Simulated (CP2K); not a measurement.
Consider ethylene glycol at its PBE geometry (Å).

```xyz
10

O     1.3110   -0.7041    0.1475
C     0.5450    0.4937   -0.1115
C    -0.8839    0.0469   -0.3562
O    -1.4400   -0.6125    0.7892
H     2.1684   -0.4456    0.5223
H     0.5800    1.1708    0.7580
H     0.9325    1.0261   -0.9983
H    -1.5176    0.9215   -0.5580
H    -0.9142   -0.6136   -1.2416
H    -0.7813   -1.2831    1.0485
```

Method: CP2K XAS_TDP, all-electron GAPW, PBEh(45%), aug-cc-pVDZ, TDA, GW2X-corrected core level, no relativity.

Where do the O K-edge lines lie, and how strong are they?

Leading lines: O1 535.58 eV. The leading line of an atom is its first one with 35 % of the strongest within 2.5 eV of its lowest line over the strength cut. Core ionisation energies at this level: O1 538.84 eV.

The first six lines of each atom with a strength over 0.0015:

| atom | energy (eV) | states | strength, one atom | above the computed threshold |
| --- | --- | --- | --- | --- |
| O1 (bonded to C and H) | 535.58 | 1 | 0.0150 |  |
|  | 537.29 | 1 | 0.0218 |  |
|  | 537.61 | 1 | 0.0066 |  |
|  | 537.90 | 1 | 0.0051 |  |
|  | 538.20 | 1 | 0.0151 |  |
|  | 539.02 | 1 | 0.0051 | yes |

Lines are vertical, at one geometry, with no vibrational structure. GW2X ionisation energies and lines can be off by 1 to 2 eV either way, and a good line position may hide errors that cancel. Atoms with the same bonds but other surroundings in this conformer are left out. These values hold no scalar relativity, about 0.4 eV for O 1s. Rydberg lines, and the discretised continuum above threshold, depend on the basis and the box.

Measured cost: 15 s on 2 threads of Arm Neoverse V1, shared host (CP2K, core-level spectrum, PBEh(45%), all-electron, C2H6O2, 10 atoms, basis aug-cc-pVDZ).

[Banner, clock and machine lines of the logs are left out without a mark of their own.]

[Logs are printed without paths, hosts, clocks, repeated set-up lines and the standing remarks that a program may print on its own settings, such as how far it seeks lower states.]

[Hosts, paths, dates, database ids (printed as entryN), source tags and the programs' standing remarks are cut or masked in the printed files.]
